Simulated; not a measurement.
**Band gap of AlGaP2 (zincblende [001] superlattice) from density functionals to GW**

What gap does each level of theory give for AlGaP2 (zincblende [001] superlattice), and in what time?

Program: an electronic-structure code. Level of theory: density functionals, hybrids and G0W0, plane waves, PAW. Results are calculated unless marked as measured.

### 1. The structure

The cell holds 24 atoms: 6 Ga, 12 P and 6 Al. Cell: a = 3.830 Å, b = 3.830 Å, c = 32.440 Å, α = 90.0°, β = 90.0°, γ = 90.0°. It derives from GaP. Regions: GaP, 12 atoms (6 Ga and 6 P); AlP, 12 atoms (6 Al and 6 P). The structure's axis is c.

The structure was relaxed with LDA. The runs that relaxed it are not among those shown. The default PAW set here is soft_2. Its files were made with PBE.

### 2. LDA on the 6×6×2 mesh

Levels along a band path and on the mesh show where this functional puts the band edges.

This step: DFT, LDA, plane waves, PAW.

input.yaml

```yaml
crystal:
  lattice:
    - [3.8299841235, 0.0, 0.0]
    - [0.0, 3.8299841235, 0.0]
    - [0.0, 0.0, 32.4397634026]
  atoms:
    - { symbol: Ga, position: [0.0, 0.0, 0.0224343853] }
    - { symbol: P, position: [0.5, 0.0, 0.0637954948] }
    - { symbol: Ga, position: [0.5, 0.5, 0.1051226215] }
    - { symbol: P, position: [0.0, 0.5, 0.1464623437] }
    - { symbol: Ga, position: [0.0, 0.0, 0.1878039004] }
    - { symbol: P, position: [0.5, 0.0, 0.2291456451] }
    - { symbol: Ga, position: [0.5, 0.5, 0.2704873897] }
    - { symbol: P, position: [0.0, 0.5, 0.3118289465] }
    - { symbol: Ga, position: [0.0, 0.0, 0.3531686687] }
    - { symbol: P, position: [0.5, 0.0, 0.3944957954] }
    - { symbol: Ga, position: [0.5, 0.5, 0.4358569048] }
    - { symbol: P, position: [0.0, 0.5, 0.4773690039] }
    - { symbol: Al, position: [0.0, 0.0, 0.5191990442] }
    - { symbol: P, position: [0.5, 0.0, 0.5611632729] }
    - { symbol: Al, position: [0.5, 0.5, 0.6031584752] }
    - { symbol: P, position: [0.0, 0.5, 0.6451568191] }
    - { symbol: Al, position: [0.0, 0.0, 0.6871513693] }
    - { symbol: P, position: [0.5, 0.0, 0.7291456451] }
    - { symbol: Al, position: [0.5, 0.5, 0.7711399209] }
    - { symbol: P, position: [0.0, 0.5, 0.8131344711] }
    - { symbol: Al, position: [0.0, 0.0, 0.855132815] }
    - { symbol: P, position: [0.5, 0.0, 0.8971280172] }
    - { symbol: Al, position: [0.5, 0.5, 0.9390922459] }
    - { symbol: P, position: [0.0, 0.5, 0.9809222863] }
kpoints:
  mp_grid: { grid: [6, 6, 2] }
  band_path:
    path:
      - [[0.0, 0.0, 0.0], [0.0, 0.5, 0.0], [0.5, 0.5, 0.0], [0.0, 0.0, 0.0], [0.0, 0.0, 0.5], [0.0, 0.5, 0.5], [0.5, 0.5, 0.5], [0.0, 0.0, 0.5]]
      - [[0.0, 0.5, 0.0], [0.0, 0.5, 0.5]]
      - [[0.5, 0.5, 0.0], [0.5, 0.5, 0.5]]
    npoints: 10
hamiltonian:
  xc: lda
scf:
  occupations: { method: fermi_dirac, width: 0.02 }
  n_extra_bands: 12
output:
  eigenvalues: true
  write_density: true
  write_potential: true
  elf: true
  volumetric_format: npy
```

On the command line:

```sh
> dft run input.yaml --threads 3 --pin off --max-ram 92160MiB --backend cuda --events-out ev --progress --plain --runs-dir out --devices 1 --max-vram 13GiB  # rebuilt from the run's record
```

Numbers of over 12 decimals in the logs are rounded to 6 here.

The log of the run:

```text
scf.n_extra_bands = 12 over 78 filled bands (N_el = 156.0): the run solves 90 bands
GPUs: using 1 of 1 available (devices: 1).
Engine: dft, x86_64-unknown-linux-gnu
Pseudopotentials: kind: paw
Pseudopotential: Ga, paw, valence charge 13, recommended cutoff 420 eV (normal), Ga.paw
Pseudopotential: P, paw, valence charge 5, recommended cutoff 420 eV (normal), P.paw
Pseudopotential: Al, paw, valence charge 3, recommended cutoff 420 eV (normal), Al.paw
Functional definition: SPW92
  exchange = slater_x
  correlation = pw_c
device memory: the entry about to start is reckoned to put 6.9 GiB on a device that reports 51.2 GiB free (of which the cap on the GPU budget leaves the run 13.0 GiB)
GPU FFT provider: cuFFT
GPU libraries: cuBLAS 13.8.2, cuFFT 12.4.0, cuSOLVER 12.3.4
Crystal: 24 atoms, lattice volume = 475.852 Å³
Basis set: ecut = 420 eV, 9269 PW (Γ)
Bands: 90, of which v1, the nominal top of the filled ones, is band 78 counted from 1 (77 counted from 0)
Symmetry: 8 space group operations
Space group: P-4m2 (ITA 115), of the structure as read, at distance tolerance 7.8e-5 Å
k-points: 20 of 72
Non-local potential: Ga, projectors of the file, l = 0: 2, l = 1: 2, l = 2: 3, l = 3: 1
Non-local potential: P, projectors of the file, l = 0: 2, l = 1: 2, l = 2: 2
Non-local potential: Al, projectors of the file, l = 0: 2, l = 1: 2, l = 2: 1
PAW form: soft (Blöchl's): semilocal exchange-correlation on the pseudo side does not see the compensation charge
PAW frozen core: Ga, regenerated for the run's functional, and the local potential with it (the file was generated under x = pbe(κ = 0.804, μ = 0.219515), c = pbe(β = 0.066725))
PAW frozen core: P, regenerated for the run's functional, and the local potential with it (the file was generated under x = pbe(κ = 0.804, μ = 0.219515), c = pbe(β = 0.066725))
PAW frozen core: Al, regenerated for the run's functional, and the local potential with it (the file was generated under x = pbe(κ = 0.804, μ = 0.219515), c = pbe(β = 0.066725))
PAW one-centre angular grid: Ga, 590 points (default); XC on 64 Gauss nodes
PAW one-centre angular grid: P, 110 points (default); XC on 64 Gauss nodes
PAW one-centre angular grid: Al, 110 points (default); XC on 64 Gauss nodes
Initial density: superposition of atomic densities (neutral atoms: chi_scale 0, normalization atom), corrected by the library's trained network
Initial wavefunctions: pseudopotential atomic-orbital guess
GPU buffer pool allocated for 164025 grid points (all kernels)
GPU transforms: local potential and band sums: pruned to the plane-wave sphere, on 25×25×225
Functional: x = slater, c = lda
SCF iter   1: F=—  HF=-34042.829617 eV  |F-HF|=—  |Δ(HF+E_count)|=         —  Δρ=5.65e-3  dr2=1.43e-1  ethr=1.77e-3  ⟨swp⟩=10.9  Hψ=8872  notcnv=0  defer=1
preconditioner: auto → Resta (q_TF=auto, 2.266 Å⁻¹)  ε∞=4.4  [insulator: Δε(μ)=1.136 eV  Ē_g=11.517 eV  σ=0.020 eV  W_gap=1.00  n_scr=90 (ndim 8)  ℏωp=21.3 eV  f_vac=0.000  D(μ)=0.00/eV (n_scr^D=0)  ε∞_Penn≈4.4]
SCF iter   2: F=—  HF=-34042.794415 eV  |F-HF|=—  |Δ(HF+E_count)|=   3.52e-2  Δρ=2.83e-3  dr2=3.24e-2  ethr=9.17e-5  ⟨swp⟩=2.8  Hψ=2849  notcnv=0  defer=110
SCF iter   3: F=—  HF=-34042.786982 eV  |F-HF|=—  |Δ(HF+E_count)|=   7.43e-3  Δρ=5.26e-4  dr2=1.79e-3  ethr=2.08e-5  ⟨swp⟩=2.5  Hψ=2778  notcnv=0  defer=110
SCF iter   4: F=—  HF=-34042.786872 eV  |F-HF|=—  |Δ(HF+E_count)|=   1.11e-4  Δρ=2.15e-4  dr2=4.11e-4  ethr=1.15e-6  ⟨swp⟩=2.7  Hψ=3403  notcnv=0  defer=110
SCF iter   5: F=—  HF=-34042.786628 eV  |F-HF|=—  |Δ(HF+E_count)|=   2.43e-4  Δρ=5.73e-5  dr2=2.48e-5  ethr=2.63e-7  ⟨swp⟩=2.1  Hψ=3255  notcnv=0  defer=110
SCF iter   6: F=—  HF=-34042.786701 eV  |F-HF|=—  |Δ(HF+E_count)|=   7.26e-5  Δρ=2.26e-5  dr2=3.56e-6  ethr=1.59e-8  ⟨swp⟩=2.1  Hψ=3368  notcnv=0  defer=110
SCF iter   7: F=—  HF=-34042.786701 eV  |F-HF|=—  |Δ(HF+E_count)|=   1.96e-7  Δρ=5.33e-6  dr2=2.83e-7  ethr=2.28e-9  ⟨swp⟩=2.3  Hψ=3283  notcnv=0  defer=110
SCF iter   8: F=-34042.786701 eV  HF=-34042.786701 eV  |F-HF|=5.13e-8  |Δ(HF+E_count)|=   4.80e-9  Δρ=2.30e-6  dr2=4.33e-8  ethr=6.41e-11  ⟨swp⟩=12.2  Hψ=6926  notcnv=0
SCF 1 converged in 8 iterations: F = -34042.786701 eV  dr2 = 4.33e-8
[...]
device memory: the entry about to start is reckoned to put 6.1 GiB on a device that reports 52.8 GiB free (of which the cap on the GPU budget leaves the run 13.0 GiB)
NSCF: frozen V_eff on 93 k-points
SCF converged after 8 iterations
Free energy (F): -34042.786701 eV
Harris-Foulkes:  -34042.786701 eV  (|F-HF|=5.13e-8)
Internal energy: -34042.786701 eV  (E = F + TS)
E sigma→0 (E₀):  -34042.786701 eV
Fermi energy:    6.801345 eV
--- Per-component energies (eV) ---
  E_band       = -379.792028
  E_kinetic    = 1693.307484
  E_local      = -45676.896194  (includes V_loc(G=0)·N_el)
  E_nonlocal   = 3053.149928
  E_hartree    = 22212.003049
  E_xc         = -1389.298490
  E_vxc        = -1265.887920  (∫ρ·V_xc dr)
  E_paw        = -20618.796170  (= ΣΔE_a)
  E_vpaw       = -2607.427631  (= ΣTr[D̂ρ^β])
  E_aug_tail   = -0.000708  (compensation charges beyond the density's cutoff)
  E_ewald      = 6671.631004
  E_core_change = 12.113396  (= ΣΔE_core)
  E_smearing   = -0.000000  (= −TS)
  E_closure    = 0.000000  (closes the sum)
  Σ components = -34042.786701   (vs F -34042.786701, Δ=0.00e0)
--- Band table (eV; the first three rows and the last of 20) ---
  k-point 0: bands = [... 74 lower, 5.8500, 6.1880, 6.2209, 6.2209, 7.3725, 7.5884, 7.7606, 7.9046, ... 8 higher]
  k-point 1: bands = [... 74 lower, 5.9242, 6.1047, 6.2101, 6.2101, 7.3722, 7.6016, 7.7650, 7.7887, ... 8 higher]
  k-point 2: bands = [... 74 lower, 5.8211, 5.8436, 5.8872, 6.1254, 7.9009, 8.0943, 8.1625, 8.5250, ... 8 higher]
  k-point 19: bands = [... 74 lower, 3.5962, 3.5962, 3.6005, 3.6159, 7.4569, 7.4928, 7.8178, 7.8245, ... 8 higher]
```

The job ended after 18 s (1 × NVIDIA H100 80GB HBM3 (shared by 6 runs) with 3 threads of AMD EPYC 7R13 (Zen 3), shared host; peak memory 1.3 GiB).

Numbers from this step:

| Item | Value |
| --- | --- |
| filled bands | 78 |
| gap | 1.151 eV |
| valence top at | Γ |
| conduction bottom at | Z |
| least direct gap | 1.152 eV |

Over mesh and path the gap is 1.151 eV, from k = Γ to k = (0.000, 0.000, 0.500), and equal within 1 meV to the least direct gap at k = Γ.

### 3. LDA+SOC on the 6×6×2 mesh

This run has two-component orbitals with spin-orbit coupling.

This step: DFT, LDA with spin-orbit coupling, plane waves, PAW.

input.yaml, as its differences from that of step 2:

```diff
@@ -34,6 +34,9 @@
     path:
-      - [[0.0, 0.0, 0.0], [0.0, 0.5, 0.0], [0.5, 0.5, 0.0], [0.0, 0.0, 0.0], [0.0, 0.0, 0.5], [0.0, 0.5, 0.5], [0.5, 0.5, 0.5], [0.0, 0.0, 0.5]]
-      - [[0.0, 0.5, 0.0], [0.0, 0.5, 0.5]]
-      - [[0.5, 0.5, 0.0], [0.5, 0.5, 0.5]]
-    npoints: 10
+      - [0.0, 0.0, 0.0]
+      - [0.0, 0.5, 0.0]
+      - [0.5, 0.5, 0.0]
+      - [0.0, 0.0, 0.5]
+      - [0.0, 0.5, 0.5]
+      - [0.5, 0.5, 0.5]
+    npoints: 1
 hamiltonian:
@@ -42,8 +45,7 @@
   occupations: { method: fermi_dirac, width: 0.02 }
-  n_extra_bands: 12
+  n_extra_bands: 24
+magnetization:
+  noncollinear: true
+  spin_orbit: true
 output:
   eigenvalues: true
-  write_density: true
-  write_potential: true
-  elf: true
-  volumetric_format: npy
```

The log of the run:

```text
[...]
GPUs: using 1 of 1 available (devices: 1).
[...]
non-collinear run that drives no moment, with spin-orbit: no starting moment large enough to seed its density (crystal.atoms[].spin), no starting occupations that ask for one, no magnetisation constraint and no magnetic field, so the semilocal B_xc is pinned to zero
[...]
GPU FFT provider: cuFFT
GPU libraries: cuBLAS 13.8.2, cuFFT 12.4.0, cuSOLVER 12.3.4
Crystal: 24 atoms, lattice volume = 475.852 Å³
Basis set: ecut = 420 eV, 9269 PW (Γ)
Bands: 180, of which v1, the nominal top of the filled ones, is band 156 counted from 1 (155 counted from 0)
Symmetry: 8 space group operations + 8 with time reversal
[...]
k-points: 20 of 72
Projection manifold: j_resolved (fully-relativistic pseudo-atomic orbitals)
[...]
GPU buffer pool allocated for 164025 grid points (all kernels)
[...]
site 7: m = (+0.0000, +0.0000, +0.0000) μB, |m| = 0.0000 μB  (R = 0.96 Å)
[...]
site 20: m = (+0.0000, +0.0000, +0.0000) μB, |m| = 0.0000 μB  (R = 0.97 Å)
  site 21: m = (+0.0000, +0.0000, +0.0000) μB, |m| = 0.0000 μB  (R = 0.97 Å)
  site 22: m = (+0.0000, +0.0000, +0.0000) μB, |m| = 0.0000 μB  (R = 0.97 Å)
  site 23: m = (+0.0000, +0.0000, +0.0000) μB, |m| = 0.0000 μB  (R = 0.97 Å)
Free energy (F): -34043.273875 eV
[...]
Internal energy: -34043.273875 eV  (E = F + TS)
E sigma→0 (E₀):  -34043.273875 eV
Fermi energy:    6.809514 eV
[...]
--- Band table (eV; the first three rows and the last of 20) ---
  k-point 0: bands = [... 152 lower, 6.2285, 6.2285, 6.2475, 6.2475, 7.3722, 7.3722, 7.5883, 7.5883, ... 20 higher]
  k-point 1: bands = [... 152 lower, 6.1982, 6.1982, 6.2364, 6.2364, 7.3719, 7.3719, 7.6014, 7.6014, ... 20 higher]
  k-point 2: bands = [... 152 lower, 5.8900, 5.8921, 6.1260, 6.1294, 7.8998, 7.9014, 8.0937, 8.0947, ... 20 higher]
  k-point 19: bands = [... 152 lower, 3.6054, 3.6054, 3.6179, 3.6179, 7.4565, 7.4565, 7.4925, 7.4925, ... 20 higher]
[key lines of the parts left out:]
SCF converged after 10 iterations
Magnetization: |M| = 0.0000 μB,  M = (+0.0000, +0.0000, +0.0000) μB
```

Elapsed: 14 s, on 1 × NVIDIA H100 80GB HBM3 (shared by 6 runs) with 3 threads; peak memory 1.4 GiB.

Numbers from this step:

| Quantity | Value |
| --- | --- |
| gap | 1.124 eV |
| valence top at | Γ |
| conduction bottom at | Z |
| least direct gap | 1.125 eV |

Over mesh and listed points the gap is 1.124 eV, from k = Γ to k = (0.000, 0.000, 0.500), and equal within 1 meV to the least direct gap at k = Γ. LDA+SOC against LDA: 1.124 − 1.151 = −0.027 eV, with the same mesh, set of files (read in its fully relativistic form for the spin-orbit run) and cutoff, and both edges at the same k points. The spin-orbit run sees mesh and listed points alone, so its gap is an upper bound: the coupling can move an edge off these points, the more so as this crystal has no centre of inversion, and the change over the zone, its sign included where it is small, is not known.

### 4. HSE06 on the 4×4×1 mesh

HSE06 mixes in a quarter of exact exchange at short range.

This step: DFT, HSE06, plane waves, PAW.

input.yaml, as its differences from that of step 3:

```diff
@@ -31,3 +31,3 @@
 kpoints:
-  mp_grid: { grid: [6, 6, 2] }
+  mp_grid: { grid: [4, 4, 1] }
   band_path:
@@ -42,9 +42,6 @@
 hamiltonian:
-  xc: lda
+  xc: hse06
 scf:
-  occupations: { method: fermi_dirac, width: 0.02 }
-  n_extra_bands: 24
-magnetization:
-  noncollinear: true
-  spin_orbit: true
+  occupations: { method: fixed }
+  n_extra_bands: 12
 output:
```

The log of the run:

```text
[...]
GPUs: using 1 of 1 available (devices: 1).
[...]
davidson cushion auto → on  (no smearing: the cushion is to keep the highest requested band from converging to the state above it; pin scf.eigensolver.cushion to override)
[...]
GPU FFT provider: cuFFT
GPU libraries: cuBLAS 13.8.2, cuFFT 12.4.0, cuSOLVER 12.3.4
Crystal: 24 atoms, lattice volume = 475.852 Å³
Basis set: ecut = 420 eV, 9269 PW (Γ)
[...]
E sigma→0 (E₀):  -35015.776263 eV
Fermi energy:    5.988271 eV
[...]
--- Band table (eV; the first three rows and the last of 6) ---
  k-point 0: bands = [... 74 lower, 5.5963, 5.9807, 5.9883, 5.9883, 7.9442, 8.1801, 8.3616, 8.5396, ... 8 higher]
  k-point 1: bands = [... 74 lower, 5.2925, 5.3616, 5.4849, 5.7315, 8.8610, 9.0476, 9.1039, 9.4162, ... 8 higher]
  k-point 2: bands = [... 74 lower, 4.8385, 4.8401, 4.8542, 4.8618, 8.9268, 8.9504, 9.4824, 9.5006, ... 8 higher]
  k-point 5: bands = [... 74 lower, 3.1962, 3.1994, 3.1999, 3.1999, 7.9781, 8.0076, 8.5876, 8.6394, ... 8 higher]
[key lines of the parts left out:]
Free energy (F): -35015.776263 eV
```

Elapsed: 75 s, on 1 × NVIDIA H100 80GB HBM3 (shared by 6 runs) with 3 threads; peak memory 2.1 GiB.

This step gave:

```yaml
gap: 1.955 eV
valence_top_at: Γ
conduction_bottom_at: Z
least_direct_gap: 1.956 eV
exact_exchange_fraction: 0.25
```

Over mesh and listed points the gap is 1.955 eV, from k = Γ to k = (0.000, 0.000, 0.500), and equal within 1 meV to the least direct gap at k = Γ. HSE06 against LDA: 1.955 − 1.151 = +0.804 eV. The runs also differ in mesh (6×6×2 and 4×4×1), so how much of this comes from the functional alone is not known.

(Part 1 of 2 ends here.)

[Paths, hosts, dates, memory and timing lines, banners, echoed tables and standing remarks are left out of the program output.]

[Logs are printed without paths, hosts, clocks, repeated set-up lines and the standing remarks that a program may print on its own settings, such as how far it seeks lower states.]

[Runs of the session that timed out or met a known fault of the program may be left out.]

[Cells called generated may have been cut or substituted from an entry of the Crystallography Open Database or the Materials Project.]

[Hosts, paths, dates, database ids (printed as entryN), source tags and the programs' standing remarks are cut or masked in the printed files.]

[Where an RPA ε∞ is given, it is that of the G0W0 mesh and is not shown converged in it. Names of k-points follow the symmetry that the program found, which can be lower than the space group named. Band edges on a path are those of the sampled points; other points can move an edge, and change direct to indirect where valleys lie close.]

[Hybrid gaps are those of their k-mesh and are not shown converged in it.]
